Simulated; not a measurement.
# Decaying states in the gap of NaYSeO

Aim: relax a made-up compound, NaYSeO, and see how good a tunnel barrier it would be. It is built by putting O for part of the Se in the NaYSe2 structure of space group R-3m, with the volume rescaled by atomic radii. The parent structure comes from the Materials Project.

Main program and level: unnamed code; PBEsol DFT, plane waves, PAW files, in the first sound run; inputs show where later runs differ.

The structure was built from a prototype and need not be the compound's stable phase.

## 1. Set-up

It takes space group R3m (No. 160, trigonal). The conventional cell has a = 3.944 Å, b = 3.944 Å, c = 19.862 Å, α = 90.00°, β = 90.00°, γ = 120.00°. Na has 3 Se at 2.89 Å and 3 O at 2.89 Å nearest. Nearest to Y lie 3 Se at 2.75 Å and 3 O at 2.75 Å. Nearest to Se lie 3 Y at 2.75 Å and 3 Na at 2.89 Å. O has 3 Y at 2.75 Å and 3 Na at 2.89 Å nearest. It derives from NaYSe2. O for part of the Se in the NaYSe2 structure of space group R-3m. Farther neighbours and most contacts between anions are not listed.

## 2. Cell and atoms at rest

The substituted atoms don't fit the parent's cell, so cell and atoms relax together. A small smearing keeps the run stable in case the gap closes on the way.

The input, input.yaml:

```yaml
crystal:
  lattice:
    - [1.9720412179, 1.138558528, 6.6206243796]
    - [-1.9720412179, 1.138558528, 6.6206243796]
    - [0.0, -2.277117056, 6.6206243796]
  atoms:
    - { symbol: Na, position: [0.0, 0.0, 0.0] }
    - { symbol: "Y", position: [0.5, 0.5, 0.5] }
    - { symbol: Se, position: [0.75596038, 0.75596038, 0.75596038] }
    - { symbol: O, position: [0.24403962, 0.24403962, 0.24403962] }
kpoints:
  mp_grid: { grid: [6, 6, 6] }
scf:
  occupations: { method: gaussian, width: 0.03 }
hamiltonian:
  xc: pbesol
output:
  forces: true
  stress: true
relax:
  f_tol: 0.02
  max_steps: 60
  cell: {}
```

Command:

```bash
> dft run input.yaml --threads 2 --pin off --max-ram 4096MiB --backend cpu --events-out ev --progress --plain --runs-dir out
```

Numbers of over 12 decimals in the logs are rounded to 6 here.

Log:

```text
basis.fft_grid_basis auto: the FFT boxes are laid along the combinations [[1, 0, -1], [0, 1, -1], [0, 0, 1]] of the cell's own vectors, 3.944, 3.944 and 7.001 Å long. The dense box has 27×27×48 points. Along the cell's own vectors, as sized, it would have 48×48×48, 3.16 times as many. Of the 6 symmetry operations that the crystal satisfies within crystal.symmetry.tolerance (time reversal apart; of a slab, those that  [...]
Engine: dft, x86_64-unknown-linux-gnu
Pseudopotentials: kind: paw
Pseudopotential: Na, paw, valence charge 9, recommended cutoff 420 eV (normal), Na.paw
Pseudopotential: Y, paw, valence charge 11, recommended cutoff 420 eV (normal), Y.paw
Pseudopotential: Se, paw, valence charge 16, recommended cutoff 420 eV (normal), Se.paw
Pseudopotential: O, paw, valence charge 6, recommended cutoff 420 eV (normal), O.paw
Functional definition: PBEsol
  exchange = pbesol_x
  correlation = pbesol_c
Crystal: 4 atoms, lattice volume = 89.191 Å³
Basis set: ecut = 420 eV, 1763 PW (Γ), FFT grids on a1−a3, a2−a3, a3, exchange–correlation on 54×54×96 points (8 copies of the dense FFT grid, shifted against one another)
Bands: 26, of which v1, the nominal top of the filled ones, is band 21 counted from 1 (20 counted from 0)
Symmetry: 6 space group operations
Space group: R3m (ITA 160), of the structure as read, at distance tolerance 4.5e-5 Å
k-points: 32 of 216 (time reversal used)
Non-local potential: Na, projectors of the file, l = 0: 3, l = 1: 2, l = 2: 1
Non-local potential: Y, projectors of the file, l = 0: 3, l = 1: 2, l = 2: 2, l = 3: 1
Non-local potential: Se, projectors of the file, l = 0: 2, l = 1: 2, l = 2: 3, l = 3: 1
Non-local potential: O, projectors of the file, l = 0: 2, l = 1: 2, l = 2: 1
PAW form: soft (Blöchl's): semilocal exchange-correlation on the pseudo side does not see the compensation charge
PAW frozen core: Na, regenerated for the run's functional, and the local potential with it (the file was generated under x = pbe(κ = 0.804, μ = 0.219515), c = pbe(β = 0.066725))
PAW frozen core: Y, regenerated for the run's functional, and the local potential with it (the file was generated under x = pbe(κ = 0.804, μ = 0.219515), c = pbe(β = 0.066725))
PAW frozen core: Se, regenerated for the run's functional, and the local potential with it (the file was generated under x = pbe(κ = 0.804, μ = 0.219515), c = pbe(β = 0.066725))
PAW frozen core: O, regenerated for the run's functional, and the local potential with it (the file was generated under x = pbe(κ = 0.804, μ = 0.219515), c = pbe(β = 0.066725))
PAW one-centre angular grid: Na, 110 points (default); XC on 64 Gauss nodes
PAW one-centre angular grid: Y, 590 points (default); XC on 64 Gauss nodes
PAW one-centre angular grid: Se, 590 points (default); XC on 64 Gauss nodes
PAW one-centre angular grid: O, 110 points (default); XC on 64 Gauss nodes
Initial density: superposition of atomic densities (neutral atoms: chi_scale 0, normalization atom), corrected by the library's trained network
Initial wavefunctions: pseudopotential atomic-orbital guess
Functional: x = pbesol(κ = 0.804, μ = 0.123457), c = pbesol(β = 0.046)
SCF iter   1: F=—  HF=-11260.502490 eV  |F-HF|=—  |Δ(HF+E_count)|=         —  Δρ=1.09e-2  dr2=1.18e-1  ethr=1.77e-3  ⟨swp⟩=6.0  Hψ=3491  notcnv=0
preconditioner: auto → Resta (q_TF=auto, 2.406 Å⁻¹)  ε∞=4.4  [insulator: Δε(μ)=1.908 eV  Ē_g=8.577 eV  σ=0.030 eV  W_gap=1.00  n_scr=22 (ndim 8)  ℏωp=15.7 eV  f_vac=0.075  D(μ)=0.00/eV (n_scr^D=0)  ε∞_Penn≈4.4]
SCF iter   2: F=—  HF=-11260.494231 eV  |F-HF|=—  |Δ(HF+E_count)|=   8.26e-3  Δρ=8.28e-3  dr2=5.97e-2  ethr=2.81e-4  ⟨swp⟩=2.0  Hψ=1470  notcnv=0  defer=32
SCF iter   3: F=—  HF=-11260.484453 eV  |F-HF|=—  |Δ(HF+E_count)|=   9.78e-3  Δρ=1.16e-3  dr2=1.23e-3  ethr=1.42e-4  ⟨swp⟩=2.0  Hψ=1172  notcnv=0  defer=32
SCF iter   4: F=—  HF=-11260.484421 eV  |F-HF|=—  |Δ(HF+E_count)|=   3.22e-5  Δρ=3.19e-4  dr2=1.17e-4  ethr=2.94e-6  ⟨swp⟩=2.4  Hψ=1264  notcnv=0  defer=32
SCF iter   5: F=—  HF=-11260.484428 eV  |F-HF|=—  |Δ(HF+E_count)|=   7.95e-6  Δρ=6.64e-5  dr2=3.16e-6  ethr=2.79e-7  ⟨swp⟩=2.0  Hψ=1046  notcnv=0  defer=32
SCF iter   6: F=—  HF=-11260.484415 eV  |F-HF|=—  |Δ(HF+E_count)|=   1.37e-5  Δρ=2.59e-5  dr2=5.71e-7  ethr=7.53e-9  ⟨swp⟩=2.0  Hψ=1465  notcnv=0  defer=32
SCF iter   7: F=-11260.484415 eV  HF=-11260.484415 eV  |F-HF|=2.33e-8  |Δ(HF+E_count)|=   3.54e-7  Δρ=5.90e-6  dr2=4.20e-8  ethr=2.38e-10  ⟨swp⟩=2.0  Hψ=3104  notcnv=0
SCF 1 converged in 7 iterations: F = -11260.484415 eV  dr2 = 4.20e-8
  greatest PAW one-centre occupation: 1.000 electrons in one spin orbital (limit 2), on the Se atom at site 2 (counted from 0), in its partial waves of l = 2
relax step   1: F+E_penalty+E_count = -11260.48441518 eV  Δ(F+E_penalty+E_count) = +0.000e0 eV  max|allowed force component| = 3.801e0 eV/Å  Δτ_max = 0.0000 Å  P = -6.796 GPa  Ω = 89.191 Å³  (7 SCF iters, dr2 threshold 1.00e-7 eV, accepted)
Crystal: 4 atoms, lattice volume = 86.284 Å³
Basis set: ecut = 420 eV, 1725 PW (Γ), FFT grids on a1−a3, a2−a3, a3, exchange–correlation on 54×54×96 points (8 copies of the dense FFT grid, shifted against one another)
Initial density: handed on by an earlier stage of this run
Initial wavefunctions: those handed on with the density
iter 1 solved again at ethr=2.34e-4 eV; its pass at ethr=3.10e-3 eV (dr2=9.84e-2 eV) is discarded
SCF iter   1: F=—  HF=-11261.479174 eV  |F-HF|=—  |Δ(HF+E_count)|=         —  Δρ=1.32e-2  dr2=9.86e-2  ethr=2.34e-4  ⟨swp⟩=1.0  Hψ=4398  notcnv=0
preconditioner: auto → Resta (q_TF=auto, 2.420 Å⁻¹)  ε∞=4.1  [insulator: Δε(μ)=2.212 eV  Ē_g=9.013 eV  σ=0.030 eV  W_gap=1.00  n_scr=22 (ndim 8)  ℏωp=16.0 eV  f_vac=0.042  D(μ)=0.00/eV (n_scr^D=0)  ε∞_Penn≈4.1]
SCF iter   2: F=—  HF=-11261.457954 eV  |F-HF|=—  |Δ(HF+E_count)|=   2.12e-2  Δρ=6.36e-3  dr2=2.44e-2  ethr=2.34e-4  ⟨swp⟩=2.9  Hψ=1318  notcnv=0
SCF iter   3: F=—  HF=-11261.456776 eV  |F-HF|=—  |Δ(HF+E_count)|=   1.18e-3  Δρ=3.73e-3  dr2=1.14e-2  ethr=5.82e-5  ⟨swp⟩=2.0  Hψ=1340  notcnv=0
SCF iter   4: F=—  HF=-11261.455291 eV  |F-HF|=—  |Δ(HF+E_count)|=   1.49e-3  Δρ=1.01e-3  dr2=1.52e-3  ethr=2.71e-5  ⟨swp⟩=2.0  Hψ=1244  notcnv=0
SCF iter   5: F=—  HF=-11261.455401 eV  |F-HF|=—  |Δ(HF+E_count)|=   1.10e-4  Δρ=2.13e-4  dr2=9.98e-5  ethr=3.63e-6  ⟨swp⟩=2.0  Hψ=982  notcnv=0
SCF iter   6: F=—  HF=-11261.455418 eV  |F-HF|=—  |Δ(HF+E_count)|=   1.77e-5  Δρ=7.16e-5  dr2=6.49e-6  ethr=2.38e-7  ⟨swp⟩=2.0  Hψ=1472  notcnv=0
[...]
SCF iter   2: F=—  HF=-11261.958279 eV  |F-HF|=—  |Δ(HF+E_count)|=   3.44e-2  Δρ=7.57e-3  dr2=3.86e-2  ethr=3.68e-4  ⟨swp⟩=2.9  Hψ=1314  notcnv=0
SCF iter   3: F=—  HF=-11261.952053 eV  |F-HF|=—  |Δ(HF+E_count)|=   6.23e-3  Δρ=1.88e-3  dr2=4.11e-3  ethr=9.19e-5  ⟨swp⟩=2.1  Hψ=1326  notcnv=0
SCF iter   4: F=—  HF=-11261.952693 eV  |F-HF|=—  |Δ(HF+E_count)|=   6.40e-4  Δρ=2.19e-3  dr2=3.69e-3  ethr=9.78e-6  ⟨swp⟩=2.0  Hψ=1627  notcnv=0
SCF iter   5: F=—  HF=-11261.951970 eV  |F-HF|=—  |Δ(HF+E_count)|=   7.23e-4  Δρ=3.71e-4  dr2=1.12e-4  ethr=8.79e-6  ⟨swp⟩=2.0  Hψ=1198  notcnv=0
SCF iter   6: F=—  HF=-11261.951969 eV  |F-HF|=—  |Δ(HF+E_count)|=   9.78e-7  Δρ=1.48e-4  dr2=1.32e-5  ethr=2.67e-7  ⟨swp⟩=2.0  Hψ=1380  notcnv=0
SCF iter   7: F=—  HF=-11261.951970 eV  |F-HF|=—  |Δ(HF+E_count)|=   1.54e-6  Δρ=3.30e-5  dr2=9.56e-7  ethr=3.15e-8  ⟨swp⟩=2.0  Hψ=1472  notcnv=0
SCF iter   8: F=-11261.951971 eV  HF=-11261.951971 eV  |F-HF|=2.58e-8  |Δ(HF+E_count)|=   2.71e-7  Δρ=1.17e-5  dr2=1.27e-7  ethr=9.52e-10  ⟨swp⟩=4.0  Hψ=2867  notcnv=0
SCF 3 converged in 8 iterations: F = -11261.951971 eV  dr2 = 1.27e-7
relax step   3: F+E_penalty+E_count = -11261.95197060 eV  Δ(F+E_penalty+E_count) = -4.966e-1 eV  max|allowed force component| = 9.942e-1 eV/Å  Δτ_max = 0.1985 Å  P = -2.489 GPa  Ω = 79.259 Å³  energy of the carried Pulay correction = +1.008e-2 eV  (8 SCF iters, dr2 threshold 4.00e-7 eV, accepted)
[... from here on, the SCF cycles and remarks between the steps are left out ...]
relax step   4: F+E_penalty+E_count = -11262.01462915 eV  Δ(F+E_penalty+E_count) = -6.266e-2 eV  max|allowed force component| = 7.821e-2 eV/Å  Δτ_max = 0.0504 Å  P = -0.816 GPa  Ω = 76.891 Å³  energy of the carried Pulay correction = +1.266e-2 eV  (6 SCF iters, dr2 threshold 4.00e-7 eV, accepted)
relax step   5: F+E_penalty+E_count = -11262.01937438 eV  Δ(F+E_penalty+E_count) = -4.745e-3 eV  max|allowed force component| = 7.458e-2 eV/Å  Δτ_max = 0.0290 Å  P = +0.215 GPa  Ω = 75.367 Å³  energy of the carried Pulay correction = +1.436e-2 eV  (7 SCF iters, dr2 threshold 4.00e-7 eV, accepted)
relax step   6: F+E_penalty+E_count = -11262.01956025 eV  Δ(F+E_penalty+E_count) = -1.859e-4 eV  max|allowed force component| = 1.649e-2 eV/Å  Δτ_max = 0.0085 Å  P = +0.040 GPa  Ω = 75.727 Å³  energy of the carried Pulay correction = +1.395e-2 eV  (5 SCF iters, dr2 threshold 3.48e-7 eV, accepted)
relax step   7: F+E_penalty+E_count = -11262.01957788 eV  Δ(F+E_penalty+E_count) = -1.763e-5 eV  max|allowed force component| = 1.279e-3 eV/Å  Δτ_max = 0.0037 Å  P = +0.004 GPa  Ω = 75.787 Å³  energy of the carried Pulay correction = +1.389e-2 eV  (6 SCF iters, dr2 threshold 2.14e-8 eV, accepted)
relax step   8: F+E_penalty+E_count = -11262.01351196 eV  Δ(F+E_penalty+E_count) = +6.066e-3 eV  max|allowed force component| = 1.514e-3 eV/Å  Δτ_max = 0.0000 Å  P = -0.152 GPa  Ω = 75.787 Å³  stress off target by 1.52e-1 GPa  SCF on the basis re-selected at this cell (its energy is not comparable with the rows above)  (7 SCF iters)
relax step   9: F+E_penalty+E_count = -11262.01381617 eV  Δ(F+E_penalty+E_count) = -3.042e-4 eV  max|allowed force component| = 1.223e-2 eV/Å  Δτ_max = 0.0069 Å  P = -0.061 GPa  Ω = 75.563 Å³  energy of the carried Pulay correction = +2.449e-4 eV  (6 SCF iters, dr2 threshold 5.80e-8 eV, accepted)
relax step  10: F+E_penalty+E_count = -11262.01386348 eV  Δ(F+E_penalty+E_count) = -4.731e-5 eV  max|allowed force component| = 5.674e-4 eV/Å  Δτ_max = 0.0035 Å  P = -0.007 GPa  Ω = 75.567 Å³  energy of the carried Pulay correction = +2.380e-4 eV  (6 SCF iters, dr2 threshold 2.53e-8 eV, accepted)
iter 1 solved again at ethr=1.72e-7 eV; its pass at ethr=3.10e-3 eV (dr2=7.21e-5 eV) is discarded
SCF iter   1: F=—  HF=-11262.013558 eV  |F-HF|=—  |Δ(HF+E_count)|=         —  Δρ=1.68e-5  dr2=3.45e-8  ethr=1.72e-7  ⟨swp⟩=3.0  Hψ=5582  notcnv=0
eigensolver tolerance schedule: the retry pair's looser diagonalisation over-reported the residual by 2089.60 of it (diagonalisation noise at 0.13 of the residual, at the tolerance the schedule requests for it); recorded, not acted on — ethr = c·dr2/N_el stays at c = 1.0e-1
preconditioner: auto → Resta (q_TF=auto, 2.474 Å⁻¹)  ε∞=4.0  [insulator: Δε(μ)=1.459 eV  Ē_g=9.769 eV  σ=0.030 eV  W_gap=1.00  n_scr=22 (ndim 8)  ℏωp=17.1 eV  f_vac=0.034  D(μ)=0.00/eV (n_scr^D=0)  ε∞_Penn≈4.0]
SCF iter   2: F=—  HF=-11262.013564 eV  |F-HF|=—  |Δ(HF+E_count)|=   5.54e-6  Δρ=8.56e-6  dr2=1.82e-8  ethr=8.21e-11  ⟨swp⟩=2.0  Hψ=1504  notcnv=0
SCF iter   3: F=—  HF=-11262.013564 eV  |F-HF|=—  |Δ(HF+E_count)|=   1.01e-8  Δρ=4.20e-6  dr2=2.85e-9  ethr=4.34e-11  ⟨swp⟩=2.0  Hψ=993  notcnv=0
SCF iter   4: F=—  HF=-11262.013564 eV  |F-HF|=—  |Δ(HF+E_count)|=   3.44e-9  Δρ=3.30e-7  dr2=1.71e-10  ethr=6.79e-12  ⟨swp⟩=2.0  Hψ=1045  notcnv=0
SCF iter   5: F=—  HF=-11262.013564 eV  |F-HF|=—  |Δ(HF+E_count)|=  1.46e-11  Δρ=1.66e-7  dr2=4.11e-11  ethr=1.00e-12  ⟨swp⟩=4.0  Hψ=2787  notcnv=0
SCF iter   6: F=-11262.013564 eV  HF=-11262.013564 eV  |F-HF|=0.00e0  |Δ(HF+E_count)|=  1.09e-11  Δρ=6.43e-8  dr2=2.98e-12  ethr=1.00e-12  ⟨swp⟩=4.0  Hψ=2700  notcnv=0
SCF 11 converged in 6 iterations: F = -11262.013564 eV  dr2 = 2.98e-12
relax step  11: F+E_penalty+E_count = -11262.01356352 eV  Δ(F+E_penalty+E_count) = +3.000e-4 eV  max|allowed force component| = 5.383e-4 eV/Å  Δτ_max = 0.0000 Å  P = -0.011 GPa  Ω = 75.567 Å³  stress off target by 1.63e-2 GPa  SCF on the basis re-selected at this cell (its energy is not comparable with the rows above)  (6 SCF iters)
basis re-selected at this cell: Δ(F+E_penalty+E_count) = +3.000e-4 eV, ΔP = -0.004 GPa vs the last step (what re-selecting the basis moved, of the pressure what is left beyond the Pulay correction that the steps carried, after the strain that the cell walked since its last selection, with what the two solves' SCF thresholds leave and, on support functions, any second-order correction that the steps lacked; it is no m [...]
SCF converged after 6 iterations
Free energy (F): -11262.013564 eV
Harris-Foulkes:  -11262.013564 eV  (|F-HF|=0.00e0)
Internal energy: -11262.013564 eV  (E = F + TS)
E sigma→0 (E₀):  -11262.013564 eV
Fermi energy:    9.091653 eV
--- Per-component energies (eV) ---
  E_band       = -664.300189
  E_kinetic    = 722.387205
  E_local      = -4580.801680  (includes V_loc(G=0)·N_el)
  E_nonlocal   = -378.708808
  E_hartree    = 1962.832407
  E_xc         = -389.798475
  E_vxc        = -444.011197  (∫ρ·V_xc dr)
  E_paw        = -5045.486680  (= ΣΔE_a)
  E_vpaw       = 91.167763  (= ΣTr[D̂ρ^β])
  E_aug_tail   = 0.001733  (compensation charges beyond the density's cutoff)
  E_ewald      = -3553.686470
  E_core_change = 1.247205  (= ΣΔE_core)
  E_smearing   = -0.000000  (= −TS)
  E_closure    = -0.000000  (closes the sum)
  Σ components = -11262.013564   (vs F -11262.013564, Δ=0.00e0)
--- Forces (eV/Å), atoms counted from 1 ---
  atom   1  Na    -0.00000000    -0.00000000     0.00053845
  atom   2  Y      0.00000000     0.00000000    -0.00032627
  atom   3  Se    -0.00000000    -0.00000000    -0.00030526
  atom   4  O      0.00000000    -0.00000000     0.00009357
  max |Σ_I F_I| component: 4.86e-7 eV/Å
--- Stress (GPa, compression-positive) ---
       -0.008617       0.000000       0.000000
        0.000000      -0.008617      -0.000000
        0.000000      -0.000000      -0.016348
  P = ⅓ Tr σ = -0.0112 GPa (-0.112 kbar)
--- Relaxed structure (9 steps of the walk, 9 accepted, 2 SCFs on fresh bases) ---
  F+E_penalty+E_count = -11262.01356352 eV   max|allowed force component| = 5.383e-4 eV/Å   (the final SCF, on the basis selected at the relaxed cell)
  cell:  # Å, volume = 75.5672 Å³
    - [1.852943, 1.069797, 6.353578]
    - [-1.852943, 1.069797, 6.353578]
    - [-2.467978818426114e-17, -2.139595, 6.353578]
  atoms:
    - { symbol: Na, position: [-0.00512833, -0.00512833, -0.00512833] }
    - { symbol: Y, position: [0.517462, 0.517462, 0.517462] }
    - { symbol: Se, position: [0.755714, 0.755714, 0.755714] }
    - { symbol: O, position: [0.231952, 0.231952, 0.231952] }
```

It took 23 s on 2 threads of Intel Xeon Platinum 8488C (Sapphire Rapids), shared host; peak memory 0.5 GiB.

Step by step:

```csv
step,energy less that of the first step (eV),largest force component (eV/Å),pressure (GPa),volume (Å³)
1,0.0000,3.8007,-6.80,89.19
2,-0.9710,1.7219,-7.66,86.28
3,-1.4676,0.9942,-2.49,79.26
4,-1.5302,0.0782,-0.82,76.89
5,-1.5350,0.0746,0.21,75.37
6,-1.5351,0.0165,0.04,75.73
7,-1.5352,0.0013,0.00,75.79
8*,-1.5291,0.0015,-0.15,75.79
9,-1.5294,0.0122,-0.06,75.56
10,-1.5294,0.0006,-0.01,75.57
11*,-1.5291,0.0005,-0.01,75.57
```

Relaxation steps marked * repeat the geometry before them on a plane-wave basis chosen anew for their cell, so energy and pressure can jump there.

Forces are held to the 6 operations that the run works with; a distortion that breaks them can't arise in this run.

```csv
"conventional cell, symmetrised",before,after,change
a (Å),3.944,3.706,-6.0 %
b (Å),3.944,3.706,-6.0 %
c (Å),19.862,19.061,-4.0 %
volume (Å³/atom),22.30,18.89,-15.3 %
```

The atoms that moved most (Å, as changes of fractional coordinates times the final cell):

```csv
atom,dx,dy,dz,length
Y2,0.000,0.000,0.333,0.333
O4,0.000,0.000,-0.230,0.230
Na1,0.000,0.000,-0.098,0.098
```

The relaxed structure:

```xyz
4
Lattice="1.8529 1.0698 6.3536 -1.8529 1.0698 6.3536 0.0000 -2.1396 6.3536" Properties=species:S:1:pos:R:3 pbc="T T T"
Na    0.0000    0.0000   -0.0977
Y     0.0000    0.0000    9.8632
Se    0.0000    0.0000   14.4045
O     0.0000    0.0000    4.4212
```

This step gave:

| Quantity | Value |
| --- | --- |
| free energy | -11262.0136 eV |
| Fermi energy | 9.092 eV |
| pressure | -0.01119 GPa |

The largest force component on a free atom ends at 5.4e-4 eV/Å.

## 3. Band edges

The energy window and the wavevectors of the next steps follow from the band edges, so these are searched first, off the mesh as well.

The input, input.yaml:

```yaml
crystal:
  lattice:
    - [1.8529432694, 1.0697972954, 6.3535779936]
    - [-1.8529432694, 1.0697972954, 6.3535779936]
    - [0.0, -2.1395945908, 6.3535779936]
  atoms:
    - { symbol: Na, position: [-0.0051283298, -0.0051283298, -0.0051283298] }
    - { symbol: "Y", position: [0.5174622405, 0.5174622405, 0.5174622405] }
    - { symbol: Se, position: [0.7557136773, 0.7557136773, 0.7557136773] }
    - { symbol: O, position: [0.2319524119, 0.2319524119, 0.2319524119] }
kpoints:
  mp_grid: { grid: [8, 8, 8] }
  band_path: { path: [VBM, CBM], npoints: 30 }
scf:
  occupations: { method: fixed }
hamiltonian:
  xc: pbesol
output:
  eigenvalues: true
  write_potential: true
  write_density: true
  volumetric_format: npy
```

Log:

```text
[...]
Crystal: 4 atoms, lattice volume = 75.567 Å³
Basis set: ecut = 420 eV, 1491 PW (Γ), FFT grids on a1−a2, a2, −a2+a3
Bands: 26, of which v1, the nominal top of the filled ones, is band 21 counted from 1 (20 counted from 0)
Symmetry: 6 space group operations
[...]
k-points: 65 of 512 (time reversal used)
[...]
SCF iter   1: F=—  HF=-11262.035268 eV  |F-HF|=—  |Δ(HF+E_count)|=         —  Δρ=1.07e-2  dr2=8.56e-2  ethr=1.77e-3  ⟨swp⟩=4.9  Hψ=6030  notcnv=0  defer=185
[...]
SCF iter   7: F=-11262.016943 eV  HF=-11262.016943 eV  |F-HF|=9.66e-9  |Δ(HF+E_count)|=   2.70e-7  Δρ=4.49e-6  dr2=1.89e-8  ethr=2.38e-10  ⟨swp⟩=7.4  Hψ=5399  notcnv=0
SCF 1 converged in 7 iterations: F = -11262.016943 eV  dr2 = 1.89e-8
[...]
NSCF: frozen V_eff on 32 k-points
[...]
SCF converged after 7 iterations
Free energy (F): -11262.016943 eV
[...]
Internal energy: -11262.016943 eV  (E = F + TS)
E sigma→0 (E₀):  -11262.016943 eV
Fermi energy:    8.358383 eV
[...]
--- Band table (eV; the first three rows and the last of 65) ---
  k-point 0: bands = [... 17 lower, 4.5051, 6.5249, 8.3584, 8.3584, 9.8216, 11.6656, 11.6656, 11.7891, ... 1 higher]
  k-point 1: bands = [... 17 lower, 4.5802, 6.5408, 7.5119, 8.1314, 10.2269, 11.4358, 11.9678, 12.2534, ... 1 higher]
  k-point 2: bands = [... 17 lower, 4.7464, 5.8811, 6.7369, 7.7298, 10.7061, 11.3037, 12.5531, 12.6948, ... 1 higher]
  k-point 64: bands = [... 17 lower, 4.5153, 5.1894, 8.3229, 8.3229, 11.1476, 11.6929, 11.6929, 12.0080, ... 1 higher]
```

Run time: 7.3 s. Hardware: 2 threads; peak memory 0.49 GiB.

Numbers from this step:

```
free energy         : -11262.0169 eV
Fermi energy        : 8.358 eV
gap on the k-mesh   : 1.463 eV
gap on path         : 1.463 eV, by band count; negative where bands overlap
direct gap on path  : 1.463 eV
edge places on path : 0, 0 1/A along the path
```

Levels at VBM (eV): -4.57, -3.85, -3.85, -1.83, 0.00, 0.00, 1.46, 3.31, 3.31, 3.43, 6.14.

The searched edges give 1.46 eV, as on the mesh.

[end of part 1 of 3]

[Logs are printed without paths, hosts, clocks, repeated set-up lines and the standing remarks that a program may print on its own settings, such as how far it seeks lower states.]

[Hosts, paths, dates, database ids (printed as entryN), source tags and the programs' standing remarks are cut or masked in the printed files.]
